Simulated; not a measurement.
Entries from a set of simulations; values are calculated unless marked as measured.

```xyz
7
Lattice="0.000 4.566 4.566 4.566 0.000 4.566 4.566 4.566 0.000" Properties=species:S:1:pos:R:3 pbc="T T T" subject="CsAgMoO4 (built on the sites of a database entry of CsLiMoO4): phonons and vibrational spectra" method="DFT PBEsol, scalar-relativistic, plane waves, PAW" program="unnamed code" settings_of_one_run="cutoff 420 eV, 4×4×4 k-mesh, 2×2×2 q-mesh, fixed occupations" cost="6 runs, 2 min in all on 8 threads of Intel Xeon 6975P-C (Granite Rapids), shared host (the runs of this entry)" notes="The structure was built from a prototype and need not be the compound’s stable phase. The program’s warnings: phonon interpolation lacks quadrupole term and vibrations at or below zero. The program warns that the interpolation holds no quadrupole term, so branches close to Γ can be off in this crystal. Spin-orbit coupling is left out, which can matter for the heavy elements here. The starting cell was built on a prototype and not taken from a measurement, so the phase need not exist. These are harmonic frequencies at zero temperature: anharmonic shifts, linewidths and thermal expansion are left out." space_group_after_relaxation_within_0p01_a="F-43m" volume_per_atom="27.2 Å³" gap_on_the_k_mesh="2.87 eV" highest_optical_mode_at_the_zone_centre_no_lo_to_term="921 cm⁻¹" top_of_the_zone_centre_spectrum_with_the_field="921 cm⁻¹" lowest_optical_zone_centre_mode="-102 cm⁻¹" mean_high_frequency_dielectric_constant="2.94" largest_born_charge_third_of_the_trace="3.56 e" lowest_mode_on_the_q_mesh_acoustic_modes_at_gamma_apart="-102 cm⁻¹" highest_frequency_on_the_path_or_at_a_solved_wavevector="921 cm⁻¹" imaginary_modes_on_the_2x2x2_q_mesh="yes"
Cs    6.849    6.849    6.849
Ag    4.566    4.566    4.566
Mo    2.283    2.283    2.283
O     3.303    5.829    5.829
O     5.829    5.829    3.303
O     5.829    3.303    5.829
O     3.303    3.303    3.303
```

[Logs are printed without paths, hosts, clocks, repeated set-up lines and the standing remarks that a program may print on its own settings, such as how far it seeks lower states.]

[Hosts, paths, dates, database ids (printed as entryN), source tags and the programs' standing remarks are cut or masked in the printed files.]
